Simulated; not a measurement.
## NiO2 monolayer: parallel and opposed starts

Aim: find out whether NiO2 monolayer keeps magnetic moments.

Main program and level: unnamed code; PBE with U = 4.8 eV on Ni d, ortho-atomic projectors; plane waves, U on orthogonalised atomic orbitals unless named otherwise, collinear spin, no spin–orbit coupling.

Report form: the programs' logs are mostly left out.

## Step 1: The starting structure

The cell holds 3 atoms: 1 Ni and 2 O. Cell: a = 2.815 Å, b = 2.814 Å, c = 17.091 Å, α = 90.0°, β = 90.0°, γ = 120.0°. It derives from NiO2. one layer cut from the bulk crystal, unrelaxed, 15 A of vacuum. Vacuum lies along c.

## Step 2: A first run with parallel moments

One run in the crystal's own cell, under PBE with U = 4.8 eV on Ni d, ortho-atomic projectors, shows which elements keep a moment. Transition or f elements with 0.3 μB or more enter the spin model; moments induced on other atoms do not.

input.yaml reads:

```yaml
crystal:
  lattice:
    - [2.814635362, -2.09e-07, 0.0]
    - [-1.406782362, 2.437236791, 0.0]
    - [0.0, 0.0, 17.090691]
  atoms:
    - { symbol: Ni, position: [0.0, 0.0, 0.5], spin: 2.0 }
    - { symbol: O, position: [0.676312, 0.338156, 0.561165] }
    - { symbol: O, position: [0.323688, 0.661844, 0.438835] }
magnetization:
  spin_polarized: true
kpoints:
  mp_grid: { grid: [10, 10, 1] }
hamiltonian:
  xc: pbe
  hubbard:
    sites: [{ species: Ni, l: d, u_eff: 4.8 }]
    projectors: ortho-atomic
scf:
  occupations: { method: fermi_dirac, width: 0.05 }
output:
  eigenvalues: true
```

Launch:

```
dft run input.yaml --threads 4 --pin off --max-ram 8192MiB --backend cpu --events-out ev --progress --plain --runs-dir out
```

It took 15 s on 4 threads of Arm Neoverse V2, shared host; peak memory 0.61 GiB.

No atom keeps a moment above 0.05 μB.

The run ends non-magnetic; no element reaches 0.3 μB.

## Step 3: Parallel start

The parallel start is run again with a narrower occupation width, which is kinder to small moments.

input.yaml: that of step 2 with these lines changed.

```diff
@@ -19,3 +19,3 @@
 scf:
-  occupations: { method: fermi_dirac, width: 0.05 }
+  occupations: { method: fermi_dirac, width: 0.04 }
 output:
```

It took 16 s on 4 threads; peak memory 0.61 GiB.

No atom keeps a moment above 0.05 μB.

The run ends non-magnetic.

## Step 4: Compensated q=(0,1/2,0) +− start

Some crystals lose a parallel moment but keep an opposed one, so this pattern is tried.

input.yaml, the sections that differ from step 3:

```yaml
crystal:
  lattice:
    - [2.814635362, -2.09e-07, 0.0]
    - [-2.813564724, 4.874473582, 0.0]
    - [0.0, 0.0, 17.090691]
  atoms:
    - { symbol: Ni, position: [0.0, 0.0, 0.5], spin: 2.0 }
    - { symbol: Ni, position: [0.0, 0.5, 0.5], spin: -2.0 }
    - { symbol: O, position: [0.676312, 0.169078, 0.561165] }
    - { symbol: O, position: [0.676312, 0.669078, 0.561165] }
    - { symbol: O, position: [0.323688, 0.330922, 0.438835] }
    - { symbol: O, position: [0.323688, 0.830922, 0.438835] }
kpoints:
  mp_grid: { grid: [10, 5, 1] }
output:
  eigenvalues: true
  write_density: true
  write_potential: true
  elf: true
  volumetric_format: npy
# magnetization, hamiltonian, scf: as in step 3
```

Elapsed: 34 s, on 4 threads; peak memory 0.94 GiB; 2.2 min of CPU time.

No atom keeps a moment above 0.05 μB.

The run ends non-magnetic.

## Step 5: Compensated q=(1/2,0,0) +− start

This run holds the same structure in another cell (a 2.815 → 5.629 Å, b 5.628 → 2.814 Å).

input.yaml, the sections that differ from step 4:

```yaml
crystal:
  lattice:
    - [5.629270724, -4.18e-07, 0.0]
    - [-1.406782362, 2.437236791, 0.0]
    - [0.0, 0.0, 17.090691]
  atoms:
    - { symbol: Ni, position: [0.0, 0.0, 0.5], spin: 2.0 }
    - { symbol: Ni, position: [0.5, 0.0, 0.5], spin: -2.0 }
    - { symbol: O, position: [0.338156, 0.338156, 0.561165] }
    - { symbol: O, position: [0.838156, 0.338156, 0.561165] }
    - { symbol: O, position: [0.161844, 0.661844, 0.438835] }
    - { symbol: O, position: [0.661844, 0.661844, 0.438835] }
kpoints:
  mp_grid: { grid: [5, 10, 1] }
output:
  eigenvalues: true
# magnetization, hamiltonian, scf: as in step 4
```

The job ended after 32 s (4 threads; peak memory 0.83 GiB).

No atom keeps a moment above 0.05 μB.

The run ends non-magnetic.

## Step 6: What came out

```json
{"start “parallel +”": "non-magnetic", "start “compensated q=(0,1/2,0) +−”": "non-magnetic", "start “compensated q=(1/2,0,0) +−”": "non-magnetic"}
```

In words: NiO2 monolayer keeps no moment at this level from any start that finished.

[Logs and program files are shortened in this print: banners, set-up blocks, solver, clock and traceback lines can be left out without a mark of their own.]

[Logs are printed without paths, hosts, clocks, repeated set-up lines and the standing remarks that a program may print on its own settings, such as how far it seeks lower states.]

[Hosts, paths, dates, database ids (printed as entryN), source tags and the programs' standing remarks are cut or masked in the printed files.]

[Where a cell is said to come from a database of computed structures, the database is the Materials Project.]
